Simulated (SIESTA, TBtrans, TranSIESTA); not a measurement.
## Transport through Ni(111) with the stacking steps - -

Which level of theory is enough for the transmission of Ni(111) with the stacking steps - -? The current runs along the third cell vector; the first and last atoms are layers of the leads.

Program: SIESTA 5.4.2, TranSIESTA 5.4.2 and TBtrans 5.4.2. Level of theory: PBE, numerical atomic orbitals (DZP), PseudoDojo norm-conserving files converted to PSML; other levels are named step by step, in the first sound run; inputs show where later runs differ. Results are calculated unless marked as measured.

Report form: the programs' logs are mostly left out.

## (1) Starting point

The cell holds 22 atoms: 22 Ni. Cell: a = 2.489 Å, b = 2.489 Å, c = 44.710 Å, α = 90.0°, β = 90.0°, γ = 60.0°. Regions: left electrode layer, 6 atoms (6 Ni); scattering region, 10 atoms (10 Ni); right electrode layer, 6 atoms (6 Ni). The structure's axis is c.

Coordinates:

```xyz
22
Lattice="2.4890 0.0000 0.0000 1.2445 2.1556 0.0000 0.0000 0.0000 44.7100" Properties=species:S:1:pos:R:3 pbc="T T T"
Ni    0.0000    0.0000    1.0161
Ni    1.2445    0.7185    3.0484
Ni    2.4890    1.4370    5.0807
Ni    0.0000    0.0000    7.1130
Ni    1.2445    0.7185    9.1452
Ni    2.4890    1.4370   11.1775
Ni    0.0000    0.0000   13.2098
Ni    1.2445    0.7185   15.2420
Ni    2.4890    1.4370   17.2743
Ni    1.2445    0.7185   19.3066
Ni    0.0000    0.0000   21.3389
Ni    1.2445    0.7185   23.3711
Ni    2.4890    1.4370   25.4034
Ni    0.0000    0.0000   27.4357
Ni    1.2445    0.7185   29.4680
Ni    2.4890    1.4370   31.5002
Ni    0.0000    0.0000   33.5325
Ni    1.2445    0.7185   35.5648
Ni    2.4890    1.4370   37.5970
Ni    0.0000    0.0000   39.6293
Ni    1.2445    0.7185   41.6616
Ni    2.4890    1.4370   43.6939
```

## (2) One principal layer of the lead

First the electrode alone: a periodic run of one principal layer, saved for the self-energies. Its Fermi level is the reference for all that follows.

Input file ELEC.fdf:

```
SystemLabel ELEC
NumberOfAtoms 6
NumberOfSpecies 1
%block ChemicalSpeciesLabel
  1 28 Ni
%endblock ChemicalSpeciesLabel
LatticeConstant 1.0 Ang
%block LatticeVectors
  2.489016 0.000000 0.000000
  1.244508 2.155551 0.000000
  0.000000 0.000000 12.193638
%endblock LatticeVectors
AtomicCoordinatesFormat Ang
%block AtomicCoordinatesAndAtomicSpecies
  0.000000 0.000000 1.016136 1
  1.244508 0.718517 3.048409 1
  2.489016 1.437034 5.080682 1
  0.000000 0.000000 7.112955 1
  1.244508 0.718517 9.145228 1
  2.489016 1.437034 11.177501 1
%endblock AtomicCoordinatesAndAtomicSpecies
%block DM.InitSpin
  1 0.70
  2 0.70
  3 0.70
  4 0.70
  5 0.70
  6 0.70
%endblock DM.InitSpin
XC.Functional GGA
XC.Authors PBE
PAO.BasisSize DZP
PAO.EnergyShift 0.01 Ry
PAO.SplitNorm 0.15
Mesh.Cutoff 300 Ry
ElectronicTemperature 300 K
Spin polarized
MaxSCFIterations 200
SCF.MustConverge true
SCF.DM.Tolerance 0.0001
SCF.H.Tolerance 0.001 eV
SCF.Mixer.Method Pulay
SCF.Mixer.Weight 0.05
SCF.Mixer.History 10
WriteMullikenPop 1
%block kgrid.MonkhorstPack
  10 0 0 0.0
  0 10 0 0.0
  0 0 8 0.0
%endblock kgrid.MonkhorstPack
Diag.ParallelOverK true
TS.HS.Save true
TS.DE.Save true
```

Started as:

```bash
OMP_NUM_THREADS=1 mpirun -n 8 siesta ELEC.fdf > dzp.lead.out
```

Wall time 36 s (8 MPI ranks of Arm Neoverse N1, shared host); peak memory 1.3 GiB.

This step gave:

```
free energy                                    : -27387.2242 eV
Fermi energy                                   : -3.565 eV
orbitals                                       : 114
largest coupling past the next principal layer : 0 eV
```

SIESTA lists orbital radii in bohr. The longest on the lead's atoms, 6.17 bohr, is 3.26 Å, so two such orbitals overlap up to 6.53 Å; the nearest atoms of layers two apart are 14.30 Å apart. The projectors of the pseudopotentials let the Hamiltonian reach a little farther than the overlap.

A principal layer may touch only the next one. The stored Hamiltonian has no element past the next layer.

## (3) Self-consistent junction, 0 V, case PBE, DZP

This step: PBE, numerical atomic orbitals (DZP), PseudoDojo norm-conserving files converted to PSML; open system by non-equilibrium Green functions (TranSIESTA 5.4.2).

The scattering region is made self-consistent with the leads attached; the density comes from a contour in the complex plane, and the charge is free to flow in or out.

Input file DEV.fdf:

```
SystemLabel DEV
NumberOfAtoms 22
NumberOfSpecies 1
%block ChemicalSpeciesLabel
  1 28 Ni
%endblock ChemicalSpeciesLabel
LatticeConstant 1.0 Ang
%block LatticeVectors
  2.489016 0.000000 0.000000
  1.244508 2.155551 0.000000
  0.000000 0.000000 44.710005
%endblock LatticeVectors
AtomicCoordinatesFormat Ang
%block AtomicCoordinatesAndAtomicSpecies
  0.000000 0.000000 1.016136 1
  1.244508 0.718517 3.048409 1
  2.489016 1.437034 5.080682 1
  0.000000 0.000000 7.112955 1
  1.244508 0.718517 9.145228 1
  2.489016 1.437034 11.177501 1
  0.000000 0.000000 13.209774 1
  1.244508 0.718517 15.242047 1
  2.489016 1.437034 17.274320 1
  1.244508 0.718517 19.306593 1
  0.000000 0.000000 21.338866 1
  1.244508 0.718517 23.371139 1
  2.489016 1.437034 25.403412 1
  0.000000 0.000000 27.435685 1
  1.244508 0.718517 29.467958 1
  2.489016 1.437034 31.500231 1
  0.000000 0.000000 33.532504 1
  1.244508 0.718517 35.564777 1
  2.489016 1.437034 37.597050 1
  0.000000 0.000000 39.629322 1
  1.244508 0.718517 41.661595 1
  2.489016 1.437034 43.693868 1
%endblock AtomicCoordinatesAndAtomicSpecies
%block DM.InitSpin
  1 0.70
  2 0.70
  3 0.70
  4 0.70
  5 0.70
  6 0.70
  7 0.70
  8 0.70
  9 0.70
  10 0.70
  11 0.70
  12 0.70
  13 0.70
  14 0.70
  15 0.70
  16 0.70
  17 0.70
  18 0.70
  19 0.70
  20 0.70
  21 0.70
  22 0.70
%endblock DM.InitSpin
XC.Functional GGA
XC.Authors PBE
PAO.BasisSize DZP
PAO.EnergyShift 0.01 Ry
PAO.SplitNorm 0.15
Mesh.Cutoff 300 Ry
ElectronicTemperature 300 K
Spin polarized
MaxSCFIterations 200
SCF.MustConverge true
SCF.DM.Tolerance 0.002
SCF.H.Tolerance 0.03 eV
TS.SCF.DM.Tolerance 0.0001
TS.SCF.H.Tolerance 2.205e-04 Ry
SCF.Mixer.Method Pulay
SCF.Mixer.Weight 0.05
SCF.Mixer.History 10
WriteMullikenPop 1
%block kgrid.MonkhorstPack
  10 0 0 0.0
  0 10 0 0.0
  0 0 2 0.0
%endblock kgrid.MonkhorstPack
%block TS.Elecs
  Left
  Right
%endblock TS.Elecs
%block TS.Elec.Left
  HS ELEC.TSHS
  DM-init bulk
  chemical-potential Left
  semi-inf-direction -A3
  electrode-position 1
  bulk true
  Eta 0.0001 eV
  Out-of-core true
  tbt.Out-of-core false
%endblock TS.Elec.Left
%block TS.Elec.Right
  HS ELEC.TSHS
  DM-init bulk
  chemical-potential Right
  semi-inf-direction +A3
  electrode-position end -1
  bulk true
  Eta 0.0001 eV
  Out-of-core true
  tbt.Out-of-core false
%endblock TS.Elec.Right
%block TS.ChemPots
  Left
  Right
%endblock TS.ChemPots
%block TS.ChemPot.Left
  mu V/2
  contour.eq
    begin
      C-Left
      T-Left
    end
%endblock TS.ChemPot.Left
%block TS.Contour.C-Left
  part circle
  from -130.0 eV + V/2 to -10 kT + V/2
  points 40
  method g-legendre
%endblock TS.Contour.C-Left
%block TS.Contour.T-Left
  part tail
  from prev to inf
  points 10
  method g-fermi
%endblock TS.Contour.T-Left
%block TS.ChemPot.Right
  mu -V/2
  contour.eq
    begin
      C-Right
      T-Right
    end
%endblock TS.ChemPot.Right
%block TS.Contour.C-Right
  part circle
  from -130.0 eV - V/2 to -10 kT - V/2
  points 40
  method g-legendre
%endblock TS.Contour.C-Right
%block TS.Contour.T-Right
  part tail
  from prev to inf
  points 10
  method g-fermi
%endblock TS.Contour.T-Right
TS.Elecs.Neglect.Principal true
TS.Contours.Eq.Pole 2.5 eV
%block TS.Contours.nEq
  neq
%endblock TS.Contours.nEq
%block TS.Contour.nEq.neq
  part line
  from -|V|/2 - 5 kT to |V|/2 + 5 kT
  delta 0.02 eV
  method mid-rule
%endblock TS.Contour.nEq.neq
Diag.ParallelOverK true
SaveElectrostaticPotential true
DM.UseSaveDM true
SolutionMethod transiesta
TS.Voltage 0 eV
TS.SCF.dQ.Converge false
TS.Contours.nEq.Eta 0.005 eV
```

Started as:

```bash
OMP_NUM_THREADS=1 mpirun -n 8 siesta DEV.fdf > dzp.scf0.out
```

The job ended after 38 min (8 MPI ranks; peak memory 1.7 GiB).

Numbers from this step:

| Property | Result |
| --- | --- |
| orbitals | 418 |
| excess charge of the open region | -7.83e-5 e |

Mulliken moment by atom:

```tsv
atom	Mulliken moment (μB)
Ni1	0.696
Ni2	0.696
Ni3	0.696
Ni4	0.696
Ni5	0.696
Ni6	0.696
Ni7	0.696
Ni8	0.688
Ni9	0.694
Ni10	0.681
Ni11	0.694
Ni12	0.688
Ni13	0.696
Ni14	0.694
Ni15	0.694
Ni16	0.696
Ni17	0.696
Ni18	0.696
Ni19	0.696
Ni20	0.696
Ni21	0.696
Ni22	0.696
```

The open region is not held to a fixed charge; it ends 7.8e-5 electron under neutrality, which is small.

## (4) T(E) at 0 V, case PBE, DZP

This step: PBE, numerical atomic orbitals (DZP), PseudoDojo norm-conserving files converted to PSML; open system by non-equilibrium Green functions (TBtrans 5.4.2).

With the Hamiltonian fixed, the transmission follows on an energy grid along the real axis; no further self-consistency is needed.

Input file TBT.fdf:

```
TS.Voltage 0 eV
%block TBT.k
  20 0 0 0.0
  0 20 0 0.0
  0 0 1 0.0
%endblock TBT.k
%block TBT.Contour.line
  from -1.02 eV to 1.02 eV
  delta 0.04 eV
  method mid-rule
%endblock TBT.Contour.line
TBT.T.Bulk true
TBT.DOS.Gf true
TBT.T.Eig 0
TBT.Elecs.Eta 0.0001 eV
%include DEV.fdf
```

Started as:

```bash
OMP_NUM_THREADS=1 mpirun -n 8 tbtrans TBT.fdf > dzp.tbt0.out
```

Run time: 11 min. Hardware: 8 MPI ranks; peak memory 0.5 GiB.

Numbers from this step:

```
transmission of spin up   : 0.5893
transmission of spin down : 1.545
open channels, spin up    : 0.6520
open channels, spin down  : 1.828
conductance               : 1.040 G₀
conductance per area      : 1.50e15 S/m²
```

Each spin. Table of transmission by energy, zero at the Fermi level:

```tsv
energy (eV)	up	down
-1.000	1.41	0.826
-0.960	1.52	0.833
-0.880	1.66	0.906
-0.840	1.66	0.957
-0.800	1.67	1.02
-0.720	1.33	1.03
-0.680	1.02	1.02
-0.640	0.809	1.01
-0.560	0.441	1.07
-0.520	0.453	1.11
-0.440	0.487	1.04
-0.400	0.508	1.05
-0.360	0.546	1.06
-0.280	0.553	1.16
-0.240	0.556	1.24
-0.200	0.558	1.31
-0.120	0.563	1.36
-0.080	0.565	1.35
-0.040	0.576	1.48
0.000	0.589	1.54
0.040	0.604	1.53
0.080	0.625	1.44
0.120	0.646	1.22
0.200	0.672	0.898
0.240	0.672	0.812
0.280	0.671	0.715
0.360	0.669	0.542
0.400	0.671	0.549
0.440	0.673	0.566
0.520	0.678	0.573
0.560	0.682	0.576
0.640	0.694	0.584
0.680	0.703	0.593
0.720	0.715	0.603
0.800	0.723	0.620
0.840	0.758	0.633
0.880	0.773	0.666
0.960	0.756	0.665
1.000	0.753	0.667
```

At the mean Fermi level; k in fractions of b1, b2. Transmission by k, spin up, the first 40 of 202 rows:

```tsv
k1	k2	weight	t
-0.45	3.25e-17	0.005	0.7261
-0.4	9.44e-18	0.005	0.6168
-0.35	2.17e-17	0.005	0.9961
-0.3	-1.76e-18	0.005	0.9999
-0.25	1.02e-17	0.005	0.9997
-0.2	4.72e-18	0.005	0.9998
-0.15	-8.79e-19	0.005	0.9999
-0.1	2.36e-18	0.005	0.9999
-0.05	1.18e-18	0.005	0.9973
0	0	0.0025	1.91e-11
0.5	-2.03e-17	0.0025	0.62
-0.45	0.05	0.005	0.2219
-0.4	0.05	0.005	0.7744
-0.35	0.05	0.005	0.9753
-0.3	0.05	0.005	0.9998
-0.25	0.05	0.005	0.9985
-0.2	0.05	0.005	0.9987
-0.15	0.05	0.005	0.9994
-0.1	0.05	0.005	0.9999
-0.05	0.05	0.005	0.9998
0	0.05	0.005	0.9973
0.05	0.05	0.005	0.9973
0.1	0.05	0.005	0.9998
0.15	0.05	0.005	0.9999
0.2	0.05	0.005	0.9995
0.25	0.05	0.005	0.9987
0.3	0.05	0.005	0.9985
0.35	0.05	0.005	0.9999
0.4	0.05	0.005	0.9752
0.45	0.05	0.005	0.7735
0.5	0.05	0.005	0.2213
-0.45	0.1	0.005	9.13e-13
-0.4	0.1	0.005	5.28e-12
-0.35	0.1	0.005	0.4468
-0.3	0.1	0.005	0.9988
-0.25	0.1	0.005	0.9919
-0.2	0.1	0.005	0.9918
-0.15	0.1	0.005	0.9959
-0.1	0.1	0.005	0.9992
-0.05	0.1	0.005	0.9999
```

Mulliken DOS an atom, spin up over height of the atomic layer and energy from the Fermi level.

Ten even steps from '0' (0.11 states/eV) to '9' (2.80 states/eV), each cell a mean:
```
0000000000
0000000000
0000000000
0000000000
0000000000
0000000000
0000000000
0000000000
0000000000
0000000000
0000000000
0000000000
0000000000
0000000000
0000000000
0000000000
0000000000
2222222332
8888888888
9989889999
5666665555
4545454555
```
Columns: height of the atomic layer (Å) from 13.2 to 31.5; rows upwards: energy from the Fermi level (eV) from -1 to 1.

At the mean Fermi level; k in fractions of b1, b2. Transmission by k, spin down, the first 40 of 202 rows:

```tsv
k1	k2	weight	t
-0.45	3.25e-17	0.005	1.928
-0.4	9.44e-18	0.005	2.352
-0.35	2.17e-17	0.005	1.664
-0.3	-1.76e-18	0.005	1.984
-0.25	1.02e-17	0.005	1.994
-0.2	4.72e-18	0.005	1.988
-0.15	-8.79e-19	0.005	1.968
-0.1	2.36e-18	0.005	1.938
-0.05	1.18e-18	0.005	1.938
0	0	0.0025	1.883
0.5	-2.03e-17	0.0025	1.973
-0.45	0.05	0.005	1.423
-0.4	0.05	0.005	1.213
-0.35	0.05	0.005	1.784
-0.3	0.05	0.005	1.993
-0.25	0.05	0.005	1.914
-0.2	0.05	0.005	1.894
-0.15	0.05	0.005	1.859
-0.1	0.05	0.005	1.838
-0.05	0.05	0.005	1.879
0	0.05	0.005	1.938
0.05	0.05	0.005	1.939
0.1	0.05	0.005	1.88
0.15	0.05	0.005	1.839
0.2	0.05	0.005	1.86
0.25	0.05	0.005	1.895
0.3	0.05	0.005	1.915
0.35	0.05	0.005	2.012
0.4	0.05	0.005	1.786
0.45	0.05	0.005	1.208
0.5	0.05	0.005	1.422
-0.45	0.1	0.005	2.08e-7
-0.4	0.1	0.005	0.08139
-0.35	0.1	0.005	0.9981
-0.3	0.1	0.005	1.979
-0.25	0.1	0.005	2.595
-0.2	0.1	0.005	1.713
-0.15	0.1	0.005	1.68
-0.1	0.1	0.005	1.713
-0.05	0.1	0.005	1.838
```

Mulliken DOS an atom, spin down over height of the atomic layer and energy from the Fermi level.

Values in states/eV, 22 rows by 10 columns, each cell a mean:
```
0.23 0.20 0.18 0.17 0.18 0.20 0.23 0.24 0.25 0.25
0.26 0.28 0.27 0.28 0.27 0.27 0.26 0.24 0.24 0.26
0.17 0.20 0.22 0.23 0.22 0.20 0.18 0.17 0.17 0.16
0.14 0.16 0.18 0.19 0.18 0.16 0.14 0.14 0.14 0.13
0.16 0.16 0.17 0.18 0.17 0.16 0.16 0.16 0.16 0.16
0.18 0.17 0.18 0.19 0.18 0.17 0.18 0.18 0.18 0.18
0.46 0.40 0.35 0.34 0.35 0.41 0.46 0.49 0.49 0.52
0.95 0.84 0.75 0.58 0.75 0.85 0.95 0.94 0.90 0.83
1.60 1.58 2.04 2.40 2.04 1.58 1.58 1.45 1.45 1.60
2.46 2.24 2.28 2.21 2.27 2.23 2.43 2.34 2.37 2.46
1.96 1.88 2.06 2.08 2.05 1.88 1.94 1.88 1.83 1.80
1.34 1.44 1.42 1.62 1.42 1.45 1.33 1.40 1.40 1.47
1.04 1.18 1.21 1.29 1.21 1.18 1.03 1.02 1.05 1.04
1.28 1.30 1.20 1.25 1.20 1.30 1.26 1.38 1.43 1.46
1.12 1.41 1.39 1.72 1.38 1.41 1.11 1.02 0.96 0.98
1.06 0.98 0.99 1.00 0.99 0.98 1.04 1.06 1.05 1.07
1.33 1.23 1.31 1.13 1.31 1.23 1.32 1.23 1.30 1.29
1.31 1.28 1.32 0.93 1.32 1.28 1.30 1.27 1.13 1.15
1.41 1.03 0.99 0.90 0.99 1.03 1.39 1.39 1.32 1.40
1.44 1.21 1.09 1.04 1.09 1.21 1.43 1.33 1.41 1.40
1.16 1.08 0.88 0.95 0.88 1.08 1.15 1.21 1.16 1.20
0.88 0.90 0.77 0.84 0.77 0.90 0.87 0.91 0.88 0.93
```
Columns: height of the atomic layer (Å) from 13.2 to 31.5; rows upwards: energy from the Fermi level (eV) from -1 to 1.

Each spin. The open channels of the lead by energy, zero at the Fermi level:

```tsv
energy (eV)	up	down
-1.000	1.72	1.36
-0.920	1.88	1.54
-0.800	2.21	1.59
-0.720	1.91	1.60
-0.600	0.645	1.47
-0.520	0.517	1.57
-0.440	0.577	1.46
-0.320	0.592	1.38
-0.240	0.592	1.55
-0.160	0.622	1.58
-0.040	0.652	1.68
0.000	0.652	1.83
0.040	0.682	1.77
0.160	0.697	1.59
0.240	0.697	1.18
0.320	0.697	0.994
0.440	0.727	0.651
0.520	0.727	0.637
0.600	0.727	0.637
0.720	0.772	0.641
0.800	0.759	0.667
0.920	0.802	0.726
1.000	0.787	0.727
```

Each spin; device region. The density of states by energy, zero at the Fermi level; read off at these points; values in states/eV:

```tsv
energy (eV)	up	down
-1.000	12.1	8.52
-0.960	16.8	8.11
-0.880	16.9	10.2
-0.840	20.4	11.6
-0.800	26.4	12.9
-0.720	28.3	11.7
-0.680	20.9	12.3
-0.640	18.5	10.6
-0.560	1.76	10.2
-0.520	1.78	13.8
-0.440	2.28	10.1
-0.400	2.49	10.4
-0.360	3.58	8.78
-0.280	1.43	11.4
-0.240	1.31	11.9
-0.200	1.25	15.2
-0.120	1.47	10.7
-0.080	1.39	13.1
-0.040	1.38	14.7
0.000	1.37	15.6
0.040	1.84	15.8
0.080	1.85	26.1
0.120	1.82	26.4
0.200	1.99	14.9
0.240	1.68	22.6
0.280	1.52	10.3
0.360	1.33	5.90
0.400	1.40	4.52
0.440	1.38	3.84
0.520	1.32	1.73
0.560	1.26	1.89
0.640	1.18	1.56
0.680	1.50	1.54
0.720	1.63	1.55
0.800	1.44	1.91
0.840	1.83	1.85
0.880	1.94	2.92
0.960	1.53	2.13
1.000	1.45	1.87
```

The conductance is 1.04 G0. By hand: With G0 = 2e²/h = 77.48 µS, G = 1.04 × 77.48 µS = 80.6 µS, a resistance of 12.4 kΩ a cell. Per area that is a resistance of 6.7e-4 Ω µm².

## (5) The junction at zero bias, case energy shift 0.02 Ry

This step: PBE, numerical atomic orbitals (DZP), PseudoDojo norm-conserving files converted to PSML; open system by non-equilibrium Green functions (TranSIESTA 5.4.2).

Changed here: energy shift 0.02 Ry. The energy shift sets how far the orbitals reach: a smaller one gives longer tails, which matter for tunnelling. The electrode was run again at this level first.

DEV.fdf: that of step 3 with these lines changed.

```diff
@@ -64,3 +64,3 @@
 PAO.BasisSize DZP
-PAO.EnergyShift 0.01 Ry
+PAO.EnergyShift 0.02 Ry
 PAO.SplitNorm 0.15
```

Started as:

```bash
OMP_NUM_THREADS=1 mpirun -n 8 siesta DEV.fdf > short.scf0.out
```

Run time: 25 min. Hardware: 8 MPI ranks; peak memory 1.6 GiB.

Mulliken moment by atom:

```tsv
atom	Mulliken moment (μB)
Ni1	0.706
Ni2	0.705
Ni3	0.706
Ni4	0.706
Ni5	0.705
Ni6	0.706
Ni7	0.706
Ni8	0.696
Ni9	0.699
Ni10	0.688
Ni11	0.700
Ni12	0.696
Ni13	0.706
Ni14	0.704
Ni15	0.704
Ni16	0.704
Ni17	0.706
Ni18	0.705
Ni19	0.706
Ni20	0.706
Ni21	0.705
Ni22	0.706
```

The open region is not held to a fixed charge; it ends 2.0e-5 electron under neutrality, which is small.

## (6) T(E) at 0 V, case energy shift 0.02 Ry

This step: PBE, numerical atomic orbitals (DZP), PseudoDojo norm-conserving files converted to PSML; open system by non-equilibrium Green functions (TBtrans 5.4.2).

TBT.fdf is that of step 4.

Started as:

```bash
OMP_NUM_THREADS=1 mpirun -n 8 tbtrans TBT.fdf > short.tbt0.out
```

It took 11 min on 8 MPI ranks; peak memory 0.47 GiB.

Each spin. Transmission against energy, zero at the Fermi level:

```tsv
energy (eV)	up	down
-1.000	1.40	0.774
-0.960	1.49	0.725
-0.880	1.68	0.826
-0.840	1.66	0.877
-0.800	1.62	0.936
-0.720	1.12	0.992
-0.680	0.914	0.978
-0.640	0.569	0.960
-0.560	0.451	0.974
-0.520	0.467	1.06
-0.440	0.508	1.11
-0.400	0.528	1.03
-0.360	0.542	1.03
-0.280	0.556	1.07
-0.240	0.558	1.16
-0.200	0.560	1.26
-0.120	0.568	1.34
-0.080	0.581	1.32
-0.040	0.592	1.45
0.000	0.606	1.51
0.040	0.610	1.44
0.080	0.632	1.40
0.120	0.672	1.14
0.200	0.672	0.851
0.240	0.670	0.794
0.280	0.668	0.655
0.360	0.671	0.526
0.400	0.673	0.559
0.440	0.674	0.568
0.520	0.682	0.581
0.560	0.689	0.569
0.640	0.692	0.591
0.680	0.704	0.601
0.720	0.714	0.608
0.800	0.765	0.626
0.840	0.770	0.652
0.880	0.753	0.667
0.960	0.747	0.664
1.000	0.746	0.670
```

The conductance is 1.02 G0, 1.5 % under that of the case PBE, DZP. Per area that is a resistance of 6.8e-4 Ω µm².

## (7) The junction at zero bias, case functional LDA

This step: LDA, numerical atomic orbitals (DZP), PseudoDojo norm-conserving files converted to PSML; open system by non-equilibrium Green functions (TranSIESTA 5.4.2).

Changed here: functional LDA. The functional moves the levels of the channel against the Fermi level. The electrode was run again at this level first.

DEV.fdf: that of step 5 with these lines changed.

```diff
@@ -61,6 +61,6 @@
 %endblock DM.InitSpin
-XC.Functional GGA
-XC.Authors PBE
+XC.Functional LDA
+XC.Authors PW92
 PAO.BasisSize DZP
-PAO.EnergyShift 0.02 Ry
+PAO.EnergyShift 0.01 Ry
 PAO.SplitNorm 0.15
```

Started as:

```bash
OMP_NUM_THREADS=1 mpirun -n 8 siesta DEV.fdf > lda.scf0.out
```

Run time: 41 min. Hardware: 8 MPI ranks; peak memory 1.7 GiB.

Mulliken moment by atom:

```tsv
atom	Mulliken moment (μB)
Ni1	0.672
Ni2	0.672
Ni3	0.672
Ni4	0.672
Ni5	0.672
Ni6	0.672
Ni7	0.674
Ni8	0.668
Ni9	0.675
Ni10	0.662
Ni11	0.675
Ni12	0.668
Ni13	0.674
Ni14	0.674
Ni15	0.672
Ni16	0.672
Ni17	0.672
Ni18	0.672
Ni19	0.672
Ni20	0.672
Ni21	0.672
Ni22	0.672
```

The open region is not held to a fixed charge; it ends 6.0e-5 electron under neutrality, which is small.

## (8) Transmission at zero bias, case functional LDA

This step: LDA, numerical atomic orbitals (DZP), PseudoDojo norm-conserving files converted to PSML; open system by non-equilibrium Green functions (TBtrans 5.4.2).

TBT.fdf is that of step 6.

Started as:

```bash
OMP_NUM_THREADS=1 mpirun -n 8 tbtrans TBT.fdf > lda.tbt0.out
```

It took 11 min on 8 MPI ranks; peak memory 0.5 GiB.

Each spin. Transmission against energy, zero at the Fermi level:

```tsv
energy (eV)	up	down
-1.000	1.41	0.800
-0.920	1.43	0.888
-0.800	1.64	1.04
-0.720	1.76	1.06
-0.600	1.06	1.06
-0.520	0.671	1.18
-0.440	0.451	1.08
-0.320	0.506	1.13
-0.240	0.544	1.26
-0.160	0.557	1.40
-0.040	0.561	1.46
0.000	0.564	1.65
0.040	0.575	1.59
0.160	0.621	1.02
0.240	0.669	0.753
0.320	0.672	0.525
0.440	0.668	0.563
0.520	0.672	0.564
0.600	0.676	0.580
0.720	0.693	0.597
0.800	0.699	0.616
0.920	0.756	0.666
1.000	0.771	0.663
```

The conductance is 1.06 G0, 1.8 % over that of the case PBE, DZP. Per area that is a resistance of 6.5e-4 Ω µm².

## (9) Self-consistent junction, 0 V

This step: PBE, numerical atomic orbitals (TZP), PseudoDojo norm-conserving files converted to PSML; open system by non-equilibrium Green functions (TranSIESTA 5.4.2).

Changed here: basis TZP, energy shift 0.002 Ry. A smaller basis is cheaper as a rule and a larger one more complete; the conductance shows what that is worth. The electrode was run again at this level first.

DEV.fdf: that of step 7 with these lines changed.

```diff
@@ -61,6 +61,6 @@
 %endblock DM.InitSpin
-XC.Functional LDA
-XC.Authors PW92
-PAO.BasisSize DZP
-PAO.EnergyShift 0.01 Ry
+XC.Functional GGA
+XC.Authors PBE
+PAO.BasisSize TZP
+PAO.EnergyShift 0.002 Ry
 PAO.SplitNorm 0.15
```

Started as:

```bash
OMP_NUM_THREADS=1 mpirun -n 8 siesta DEV.fdf > long.scf0.out
```

Wall time 3.3 h (8 MPI ranks); peak memory 2.5 GiB.

The cycle did not settle within its cap; gentler mixing or a higher electronic temperature are the usual first tries.

(Part 1 of 2 ends here.)

[Logs are printed without paths, hosts, clocks, repeated set-up lines and the standing remarks that a program may print on its own settings, such as how far it seeks lower states.]

[Hosts, paths, dates, database ids (printed as entryN), source tags and the programs' standing remarks are cut or masked in the printed files.]
